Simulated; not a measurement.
# Grüneisen parameters and expansion of TiO2 (Anatase, I4_1/amd)

Aim: how the vibrations of TiO2 (Anatase) shift with volume, and the expansion that follows.

Main program and level: unnamed code; DFT LDA, scalar-relativistic, plane waves, PAW; PAW set soft_1.

## (1) The structure

The structure is tetragonal, space group I4_1/amd (No. 141). Conventional cell: a = 3.784 Å, b = 3.784 Å, c = 9.515 Å, α = 90.00°, β = 90.00°, γ = 90.00°. Nearest to Ti lie 6 O at 1.93 to 1.98 Å. Nearest to O lie 3 Ti at 1.93 to 1.98 Å. Farther neighbours and most contacts between anions are not listed.

Structure file:

```cif
data_structure
_symmetry_space_group_name_H-M 'P 1'
_symmetry_Int_Tables_number 1
_cell_length_a 5.4582
_cell_length_b 5.4582
_cell_length_c 5.4582
_cell_angle_alpha 139.435
_cell_angle_beta 139.435
_cell_angle_gamma 58.713
_cell_volume 68.13
loop_
_atom_site_label
_atom_site_type_symbol
_atom_site_fract_x
_atom_site_fract_y
_atom_site_fract_z
_atom_site_occupancy
Ti1 Ti 0.00000 0.00000 0.00000 1
Ti2 Ti 0.75000 0.25000 0.50000 1
O3 O 0.20810 0.20810 0.00000 1
O4 O 0.95810 0.45810 0.50000 1
O5 O 0.54190 0.04190 0.50000 1
O6 O 0.79190 0.79190 0.00000 1
```

## (2) A first coarse run

Before spending time, one coarse run tells the gap and the pressure of the starting cell.

input.yaml

```yaml
crystal:
  lattice:
    - [-1.8921, 1.8921, 4.7573]
    - [1.8921, -1.8921, 4.7573]
    - [1.8921, 1.8921, -4.7573]
  atoms:
    - { symbol: Ti, position: [0.0, 0.0, 0.0] }
    - { symbol: Ti, position: [0.75, 0.25, 0.5] }
    - { symbol: O, position: [0.2081, 0.2081, 0.0] }
    - { symbol: O, position: [0.9581, 0.4581, 0.5] }
    - { symbol: O, position: [0.5419, 0.0419, 0.5] }
    - { symbol: O, position: [0.7919, 0.7919, 0.0] }
kpoints:
  mp_grid: { grid: [6, 6, 6] }
hamiltonian:
  xc: lda
  pseudopotentials: { kind: paw, paw: { folder: soft_1 }, xc_functional: pbe }
scf:
  occupations: { method: gaussian, width: 0.1 }
  lower_state_search: "off"
output:
  forces: true
  stress: true
  eigenvalues: true
```

Launch:

```bash
> dft run input.yaml --threads 18 --pin off --max-ram 92160MiB --backend cuda --events-out ev --progress --plain --runs-dir out
```

Numbers of over 12 decimals in the logs are rounded to 6 here.

The program printed:

```text
basis.fft_grid_basis auto: the FFT boxes are laid along the combinations [[1, 0, 1], [0, 1, 1], [0, 0, 1]] of the cell's own vectors, 3.784, 3.784 and 5.458 Å long. The dense box has 27×27×40 points. Along the cell's own vectors, as sized, it would have 40×40×40, 2.19 times as many. Of the 16 symmetry operations that the crystal satisfies within crystal.symmetry.tolerance (time reversal apart; of a slab, those that k [...]
Engine: dft, aarch64-unknown-linux-gnu
Pseudopotentials: kind: paw
Pseudopotential: Ti, paw, valence charge 12, recommended cutoff 420 eV (normal), soft_1/Ti.paw
Pseudopotential: O, paw, valence charge 6, recommended cutoff 420 eV (normal), soft_1/O.paw
Functional definition: SPW92
  exchange = slater_x
  correlation = pw_c
device memory: the entry about to start is reckoned to put 1.2 GiB on a device that reports 182.5 GiB free
GPU FFT provider: cuFFT
GPU libraries: cuBLAS 13.8.1, cuFFT 12.4.0, cuSOLVER 12.3.2
GPU matrix products: emulated (plane waves: as basis.precision tells), large ones in fixed point in workspaces of 1.00 GiB
Crystal: 6 atoms, lattice volume = 68.125 Å³
Basis set: ecut = 420 eV, 1315 PW (Γ), FFT grids on a1+a3, a2+a3, a3
Bands: 30, of which v1, the nominal top of the filled ones, is band 24 counted from 1 (23 counted from 0)
Symmetry: 16 space group operations
Space group: I41/amd (ITA 141), of the structure as read, at distance tolerance 4.1e-5 Å
k-points: 30 of 216
Non-local potential: Ti, projectors of the file, l = 0: 3, l = 1: 2, l = 2: 3, l = 3: 1
Non-local potential: O, projectors of the file, l = 0: 2, l = 1: 2, l = 2: 1
PAW form: soft (Blöchl's): semilocal exchange-correlation on the pseudo side does not see the compensation charge
PAW frozen core: Ti, regenerated for the run's functional, and the local potential with it (the file was generated under x = pbe(κ = 0.804, μ = 0.219515), c = pbe(β = 0.066725))
PAW frozen core: O, regenerated for the run's functional, and the local potential with it (the file was generated under x = pbe(κ = 0.804, μ = 0.219515), c = pbe(β = 0.066725))
PAW one-centre angular grid: Ti, 590 points (default); XC on 64 Gauss nodes
PAW one-centre angular grid: O, 110 points (default); XC on 64 Gauss nodes
Initial density: superposition of atomic densities (chi_scale 0.1, normalization cell, long waves kept (reshape's long-wave potential 0.00 eV rms))
Initial wavefunctions: pseudopotential atomic-orbital guess
GPU buffer pool allocated for 29160 grid points (all kernels)
GPU transforms: local potential and band sums: pruned to the plane-wave sphere, on 25×25×40
Functional: x = slater, c = lda
SCF iter   1: F=—  HF=-7130.929050 eV  |F-HF|=—  |Δ(HF+E_count)|=         —  Δρ=5.26e-2  dr2=2.05e0  ethr=3.10e-3  ⟨swp⟩=5.1  Hψ=3211  notcnv=0
preconditioner: auto → none  [insulator: Δε(μ)=2.148 eV  Ē_g=9.641 eV  σ=0.100 eV  W_gap=1.00  n_scr=14 (ndim 8)  ℏωp=25.4 eV  f_vac=0.000  D(μ)=0.00/eV (n_scr^D=0)  ε∞_Penn≈8.0]
SCF iter   2: F=—  HF=-7130.433817 eV  |F-HF|=—  |Δ(HF+E_count)|=   4.95e-1  Δρ=2.38e-2  dr2=1.99e-1  ethr=3.10e-3  ⟨swp⟩=2.0  Hψ=1653  notcnv=0  defer=60
SCF iter   3: F=—  HF=-7130.441313 eV  |F-HF|=—  |Δ(HF+E_count)|=   7.50e-3  Δρ=6.46e-3  dr2=2.38e-2  ethr=4.14e-4  ⟨swp⟩=3.0  Hψ=1440  notcnv=0  defer=60
SCF iter   4: F=—  HF=-7130.444338 eV  |F-HF|=—  |Δ(HF+E_count)|=   3.02e-3  Δρ=7.26e-4  dr2=2.05e-4  ethr=4.95e-5  ⟨swp⟩=2.0  Hψ=1226  notcnv=0
automatic band count: iteration 4 solves 28 bands in place of 30: the levels show a gap, and the empty bands left out lie too high to hold charge; the band table lists the bands solved (type scf.n_extra_bands for more)
SCF iter   5: F=—  HF=-7130.444161 eV  |F-HF|=—  |Δ(HF+E_count)|=   1.78e-4  Δρ=1.28e-4  dr2=6.79e-6  ethr=4.27e-7  ⟨swp⟩=2.2  Hψ=1322  notcnv=0
SCF iter   6: F=—  HF=-7130.444304 eV  |F-HF|=—  |Δ(HF+E_count)|=   1.43e-4  Δρ=1.69e-5  dr2=9.06e-8  ethr=2.08e-10  ⟨swp⟩=4.8  Hψ=4211  notcnv=0
SCF iter   7: F=-7130.444304 eV  HF=-7130.444304 eV  |F-HF|=1.31e-9  |Δ(HF+E_count)|=   2.17e-8  Δρ=2.03e-6  dr2=1.77e-9  ethr=1.89e-10  ⟨swp⟩=2.9  Hψ=3026  notcnv=0
SCF 1 converged in 7 iterations: F = -7130.444304 eV  dr2 = 1.77e-9
  greatest PAW one-centre occupation: 0.998 electrons in one spin orbital (limit 2), on the Ti atom at site 1 (counted from 0), in its partial waves of l = 0
SCF converged after 7 iterations
Free energy (F): -7130.444304 eV
Harris-Foulkes:  -7130.444304 eV  (|F-HF|=1.31e-9)
Internal energy: -7130.444304 eV  (E = F + TS)
E sigma→0 (E₀):  -7130.444304 eV
Fermi energy:    7.874685 eV
--- Per-component energies (eV) ---
  E_band       = -469.256281
  E_kinetic    = 1226.294000
  E_local      = -3683.516864  (includes V_loc(G=0)·N_el)
  E_nonlocal   = 339.588781
  E_hartree    = 1410.024049
  E_xc         = -512.386067
  E_vxc        = -652.841581  (∫ρ·V_xc dr)
  E_paw        = -2589.295237  (= ΣΔE_a)
  E_vpaw       = -518.833796  (= ΣTr[D̂ρ^β])
  E_aug_tail   = 0.002999  (compensation charges beyond the density's cutoff)
  E_ewald      = -3322.195552
  E_core_change = 1.039587  (= ΣΔE_core)
  E_smearing   = -0.000000  (= −TS)
  E_closure    = -0.000000  (closes the sum)
  Σ components = -7130.444304   (vs F -7130.444304, Δ=0.00e0)
--- Forces (eV/Å), atoms counted from 1 ---
  atom   1  Ti     0.00000000     0.00000000     0.00000000
  atom   2  Ti    -0.00000000     0.00000000    -0.00000000
  atom   3  O      0.00000000    -0.00000000    -0.12229289
  atom   4  O     -0.00000000     0.00000000    -0.12229289
  atom   5  O     -0.00000000    -0.00000000     0.12229289
  atom   6  O      0.00000000     0.00000000     0.12229289
  max |Σ_I F_I| component: 8.94e-19 eV/Å
--- Stress (GPa, compression-positive) ---
       -6.925813      -0.000000       0.000000
       -0.000000      -6.925813      -0.000000
        0.000000      -0.000000      -6.024605
  P = ⅓ Tr σ = -6.6254 GPa (-66.254 kbar)
--- Band table (eV; the first three rows and the last of 30) ---
  k-point 0: bands = [... 20 lower, 6.1135, 6.1173, 6.4046, 6.4046, 8.9032, 9.6713, 10.8179, 10.8179]
  k-point 1: bands = [... 20 lower, 5.5350, 5.7056, 6.2270, 6.6199, 9.7679, 9.8808, 10.0882, 10.5155]
  k-point 2: bands = [... 20 lower, 4.8018, 5.9123, 6.2838, 6.7714, 9.8850, 10.1693, 10.3135, 10.6643]
  k-point 29: bands = [... 20 lower, 5.6062, 5.6062, 6.7584, 6.7584, 9.2733, 9.2733, 10.6001, 10.6001]
```

Wall time 2.2 s (1 × NVIDIA GB200 with 18 threads of Arm Neoverse V2, shared host); peak memory 1.1 GiB.

Numbers from this step:

* pressure: -6.625 GPa
* gap on the k-mesh: 2.064 eV
* volume per atom: 11.35 Å³/atom

Force by atom:

```csv
atom,x (eV/Å),y (eV/Å),z (eV/Å),size
Ti1,0.000,0.000,0.000,0.000
Ti2,0.000,0.000,0.000,0.000
O3,0.000,0.000,-0.122,0.122
O4,0.000,0.000,-0.122,0.122
O5,0.000,0.000,0.122,0.122
O6,0.000,0.000,0.122,0.122
```

The start is under -6.6 GPa at this level and looks like an insulator or semiconductor on this mesh.

## (3) Finding the static equilibrium

The vibrations must be taken about the equilibrium of this functional, not about the starting cell, so the structure is relaxed.

Edit input.yaml of step 2 so:

```diff
@@ -13,3 +13,3 @@
 kpoints:
-  mp_grid: { grid: [6, 6, 6] }
+  mp_grid: { grid: [10, 10, 10] }
 hamiltonian:
@@ -18,3 +18,3 @@
 scf:
-  occupations: { method: gaussian, width: 0.1 }
+  occupations: { method: gaussian, width: 0.02 }
   lower_state_search: "off"
@@ -24 +24,6 @@
   eigenvalues: true
+relax:
+  adjacent_minimum: "off"
+  f_tol: 0.005
+  max_steps: 80
+  cell: { stress_tol: 0.05 }
```

The program printed:

```text
[...]
Crystal: 6 atoms, lattice volume = 68.125 Å³
Basis set: ecut = 420 eV, 1315 PW (Γ), FFT grids on a1+a3, a2+a3, a3
Bands: 30, of which v1, the nominal top of the filled ones, is band 24 counted from 1 (23 counted from 0)
Symmetry: 16 space group operations
[...]
k-points: 102 of 1000
[...]
SCF iter   1: F=—  HF=-7130.928972 eV  |F-HF|=—  |Δ(HF+E_count)|=         —  Δρ=5.26e-2  dr2=2.04e0  ethr=3.10e-3  ⟨swp⟩=6.0  Hψ=11134  notcnv=0
[...]
SCF iter   2: F=—  HF=-7130.433584 eV  |F-HF|=—  |Δ(HF+E_count)|=   4.95e-1  Δρ=2.38e-2  dr2=1.99e-1  ethr=3.10e-3  ⟨swp⟩=2.0  Hψ=5624  notcnv=0  defer=204
[...]
SCF iter   7: F=-7130.444143 eV  HF=-7130.444143 eV  |F-HF|=1.25e-9  |Δ(HF+E_count)|=   2.04e-8  Δρ=2.18e-6  dr2=1.84e-9  ethr=1.61e-10  ⟨swp⟩=2.7  Hψ=10081  notcnv=0
SCF 1 converged in 7 iterations: F = -7130.444143 eV  dr2 = 1.84e-9
[...]
relax step   1: F+E_penalty+E_count = -7130.44414311 eV  Δ(F+E_penalty+E_count) = +0.000e0 eV  max|allowed force component| = 1.215e-1 eV/Å  Δτ_max = 0.0000 Å  P = -6.626 GPa  Ω = 68.125 Å³  (7 SCF iters, dr2 threshold 1.00e-7 eV, accepted)
[...]
Crystal: 6 atoms, lattice volume = 66.721 Å³
Basis set: ecut = 420 eV, 1283 PW (Γ), FFT grids on a1+a3, a2+a3, a3
[...]
iter 1 solved again at ethr=1.86e-5 eV; its pass at ethr=3.10e-3 eV (dr2=8.94e-3 eV) is discarded
SCF iter   1: F=—  HF=-7130.489653 eV  |F-HF|=—  |Δ(HF+E_count)|=         —  Δρ=4.11e-3  dr2=9.35e-3  ethr=1.86e-5  ⟨swp⟩=1.1  Hψ=17338  notcnv=0
[...]
SCF 2 converged in 6 iterations: F = -7130.487230 eV  dr2 = 3.68e-9
[...]
SCF 3 converged in 5 iterations: F = -7130.493256 eV  dr2 = 1.38e-7
[...]
relax step   5: F+E_penalty+E_count = -7130.49322383 eV  Δ(F+E_penalty+E_count) = +3.760e-5 eV  max|allowed force component| = 7.397e-3 eV/Å  Δτ_max = 0.0012 Å  P = -0.012 GPa  Ω = 66.180 Å³  energy of the carried Pulay correction = +7.019e-3 eV  (5 SCF iters, dr2 threshold 3.46e-8 eV, accepted)
[...]
relax step   6: F+E_penalty+E_count = -7130.49319048 eV  Δ(F+E_penalty+E_count) = +3.334e-5 eV  max|allowed force component| = 2.284e-4 eV/Å  Δτ_max = 0.0011 Å  P = -0.001 GPa  Ω = 66.193 Å³  energy of the carried Pulay correction = +6.971e-3 eV  (5 SCF iters, dr2 threshold 3.42e-9 eV, accepted)
[...]
relax step   7: F+E_penalty+E_count = -7130.48733332 eV  Δ(F+E_penalty+E_count) = +5.857e-3 eV  max|allowed force component| = 7.277e-4 eV/Å  Δτ_max = 0.0000 Å  P = -0.166 GPa  Ω = 66.193 Å³  stress off target by 1.82e-1 GPa  SCF on the basis re-selected at this cell (its energy is not comparable with the rows above)  (6 SCF iters)
[...]
relax step   8: F+E_penalty+E_count = -7130.48752784 eV  Δ(F+E_penalty+E_count) = -1.945e-4 eV  max|allowed force component| = 8.733e-6 eV/Å  Δτ_max = 0.0001 Å  P = -0.002 GPa  Ω = 66.146 Å³  energy of the carried Pulay correction = +1.692e-4 eV  (4 SCF iters, dr2 threshold 8.29e-8 eV, accepted)
[...]
SCF 9 converged in 5 iterations: F = -7130.487329 eV  dr2 = 2.55e-11
relax step   9: F+E_penalty+E_count = -7130.48732946 eV  Δ(F+E_penalty+E_count) = +1.984e-4 eV  max|allowed force component| = 1.635e-5 eV/Å  Δτ_max = 0.0000 Å  P = -0.005 GPa  Ω = 66.146 Å³  stress off target by 4.98e-3 GPa  SCF on the basis re-selected at this cell (its energy is not comparable with the rows above)  (5 SCF iters)
basis re-selected at this cell: Δ(F+E_penalty+E_count) = +1.984e-4 eV, ΔP = -0.002 GPa vs the last step (what re-selecting the basis moved, of the pressure what is left beyond the Pulay correction that the steps carried, after the strain that the cell walked since its last selection, with what the two solves' SCF thresholds leave and, on support functions, any second-order correction that the steps lacked; it is no measure of the basis error at this ecutwfc). The dense FFT grid was sized anew with the basis: this SCF ran on 25×25×40 points, the steps before it on 27×27×40, so part of this shift can come from that change (see relax.cell in the input reference). [rest of the remark cut]
SCF converged after 5 iterations
Free energy (F): -7130.487329 eV
[...]
Internal energy: -7130.487329 eV  (E = F + TS)
E sigma→0 (E₀):  -7130.487329 eV
Fermi energy:    8.316622 eV
[...]
--- Forces (eV/Å), atoms counted from 1 ---
  atom   1  Ti    -0.00000000     0.00000000    -0.00000000
  atom   2  Ti     0.00000000     0.00000000     0.00000000
  atom   3  O      0.00000000     0.00000000    -0.00001635
  atom   4  O     -0.00000000    -0.00000000    -0.00001635
  atom   5  O     -0.00000000    -0.00000000     0.00001635
  atom   6  O      0.00000000    -0.00000000     0.00001635
  max |Σ_I F_I| component: 5.64e-18 eV/Å
--- Stress (GPa, compression-positive) ---
       -0.004981      -0.000000       0.000000
       -0.000000      -0.004981      -0.000000
        0.000000      -0.000000      -0.004079
  P = ⅓ Tr σ = -0.0047 GPa (-0.047 kbar)
--- Band table (eV; the first three rows and the last of 102) ---
  k-point 0: bands = [... 20 lower, 6.5146, 6.5146, 6.7726, 6.7726, 9.3695, 10.1675, 11.3961, 11.3961, ... 2 higher]
  k-point 1: bands = [... 20 lower, 6.2706, 6.3061, 6.5145, 6.9167, 9.8367, 10.2319, 10.9711, 11.2146, ... 2 higher]
  k-point 2: bands = [... 20 lower, 5.6956, 6.0945, 6.6597, 7.0187, 10.2734, 10.5245, 10.6776, 11.0128, ... 2 higher]
  k-point 101: bands = [... 20 lower, 5.9904, 5.9904, 7.1651, 7.1651, 9.7533, 9.7533, 11.1586, 11.1586, ... 2 higher]
--- Relaxed structure (7 steps of the walk, 7 accepted, 2 SCFs on fresh bases) ---
  F+E_penalty+E_count = -7130.48732946 eV   max|allowed force component| = 1.635e-5 eV/Å   (the final SCF, on the basis selected at the relaxed cell)
  cell:  # Å, volume = 66.1458 Å³
    - [-1.869927, 1.869927, 4.729253]
    - [1.869927, -1.869927, 4.729253]
    - [1.869927, 1.869927, -4.729253]
  atoms:
    - { symbol: Ti, position: [0, 0, 0] }
    - { symbol: Ti, position: [0.750000, 0.250000, 0.500000] }
    - { symbol: O, position: [0.207944, 0.207944, 0] }
    - { symbol: O, position: [0.957944, 0.457944, 0.500000] }
    - { symbol: O, position: [0.542056, 0.042056, 0.500000] }
    - { symbol: O, position: [0.792056, 0.792056, 0] }
```

The job ended after 7.9 s (1 × NVIDIA GB200 with 18 threads; peak memory 1.1 GiB; 24 s of CPU time).

Step by step:

| step | energy less that of the first step (eV) | largest force component (eV/Å) | pressure (GPa) | volume (Å³) |
| --- | --- | --- | --- | --- |
| 1 | 0.0000 | 0.1215 | -6.63 | 68.13 |
| 2 | -0.0431 | 0.0201 | -2.01 | 66.72 |
| 3 | -0.0491 | 0.0089 | 0.11 | 66.13 |
| 4 | -0.0491 | 0.0049 | 0.02 | 66.15 |
| 5 | -0.0491 | 0.0074 | -0.01 | 66.18 |
| 6 | -0.0490 | 0.0002 | 0.00 | 66.19 |
| 7 | -0.0432 | 0.0007 | -0.17 | 66.19 |
| 8 | -0.0434 | 0.0000 | 0.00 | 66.15 |
| 9* | -0.0432 | 0.0000 | 0.00 | 66.15 |

Relaxation steps marked * repeat the geometry before them on a plane-wave basis chosen anew for their cell, so energy and pressure can jump there. The log counts 2 steps on a newly chosen plane-wave basis, not all of them marked here; energy and pressure can jump at such steps.

The run keeps the 16 symmetry operations that it works with, so distortions that break them were not tested.

| conventional cell, symmetrised | before | after | change |
| --- | --- | --- | --- |
| a (Å) | 3.784 | 3.740 | -1.2 % |
| b (Å) | 3.784 | 3.740 | -1.2 % |
| c (Å) | 9.515 | 9.459 | -0.6 % |
| volume (Å³/atom) | 11.35 | 11.02 | -2.9 % |

Final coordinates:

```xyz
6
Lattice="-1.8699 1.8699 4.7293 1.8699 -1.8699 4.7293 1.8699 1.8699 -4.7293" Properties=species:S:1:pos:R:3 pbc="T T T"
Ti    0.0000    0.0000    0.0000
Ti    0.0000    1.8699    2.3646
O     0.0000    0.0000    1.9668
O     0.0000    1.8699    4.3315
O     0.0000    1.8699    0.3978
O     0.0000    0.0000    7.4917
```

Numbers from this step:

| Quantity | Value |
| --- | --- |
| pressure | -0.004680 GPa |
| gap on the k-mesh | 2.106 eV |
| volume per atom | 11.02 Å³/atom |

The relaxation ends with a largest force component of 1.6e-5 eV/Å and a pressure of 0.00 GPa.

## (4) Tight relaxation

The thresholds are tightened for a last relaxation ahead of the phonons, and where mesh or smearing change with them the cell follows.

input.yaml

```yaml
crystal:
  lattice:
    - [-1.8699272698, 1.8699272698, 4.7292532693]
    - [1.8699272698, -1.8699272698, 4.7292532693]
    - [1.8699272698, 1.8699272698, -4.7292532693]
  atoms:
    - { symbol: Ti, position: [0.0, 0.0, 0.0] }
    - { symbol: Ti, position: [0.75, 0.25, 0.5] }
    - { symbol: O, position: [0.2079444596, 0.2079444596, 0.0] }
    - { symbol: O, position: [0.9579444596, 0.4579444596, 0.5] }
    - { symbol: O, position: [0.5420555404, 0.0420555404, 0.5] }
    - { symbol: O, position: [0.7920555404, 0.7920555404, 0.0] }
kpoints:
  mp_grid: { grid: [12, 12, 12] }
hamiltonian:
  xc: lda
  pseudopotentials: { kind: paw, paw: { folder: soft_1 }, xc_functional: pbe }
scf:
  occupations: { method: fixed }
  lower_state_search: "off"
output:
  forces: true
  stress: true
  eigenvalues: true
relax:
  adjacent_minimum: "off"
  f_tol: 0.001
  max_steps: 60
  cell: { stress_tol: 0.01 }
```

The program printed:

```text
[...]
GPU FFT provider: cuFFT
GPU libraries: cuBLAS 13.8.1, cuFFT 12.4.0, cuSOLVER 12.3.2
[...]
Crystal: 6 atoms, lattice volume = 66.146 Å³
Basis set: ecut = 420 eV, 1283 PW (Γ), FFT grids on a1+a3, a2+a3, a3
Bands: 30, of which v1, the nominal top of the filled ones, is band 24 counted from 1 (23 counted from 0)
Symmetry: 16 space group operations
[...]
- [-1.8699272698, 1.8699272698, 4.7292532693]
    - [1.8699272698, -1.8699272698, 4.7292532693]
    - [1.8699272698, 1.8699272698, -4.7292532693]
  atoms:
    - { symbol: Ti, position: [0.0, 0.0, 0.0] }
    - { symbol: Ti, position: [0.750000, 0.250000, 0.500000] }
    - { symbol: O, position: [0.207944, 0.207944, 0.0] }
    - { symbol: O, position: [0.957944, 0.457944, 0.5] }
    - { symbol: O, position: [0.542056, 0.042056, 0.5] }
    - { symbol: O, position: [0.792056, 0.792056, 0.0] }
[key lines of the parts left out:]
SCF converged after 5 iterations
Free energy (F): -7130.487310 eV
Fermi energy:    7.275737 eV
P = ⅓ Tr σ = -0.0045 GPa (-0.045 kbar)
```

Elapsed: 3.4 s, on 1 × NVIDIA GB200 with 18 threads; peak memory 1.1 GiB.

Little changed from the start: no atom moved by 0.005 Å and no cell edge by 0.1 %.

Numbers from this step:

- pressure: -0.004519 GPa
- gap on the k-mesh: 2.094 eV

The residual pressure is -0.0045 GPa, small enough for phonons.

(Part 1 of 4 ends here.)

[Logs are printed without paths, hosts, clocks, repeated set-up lines and the standing remarks that a program may print on its own settings, such as how far it seeks lower states.]

[Hosts, paths, dates, database ids (printed as entryN), source tags and the programs' standing remarks are cut or masked in the printed files.]

[A step with changed settings may run another functional than the one named; its input shows which.]

[Of the runs on displaced cells, only some may be shown.]
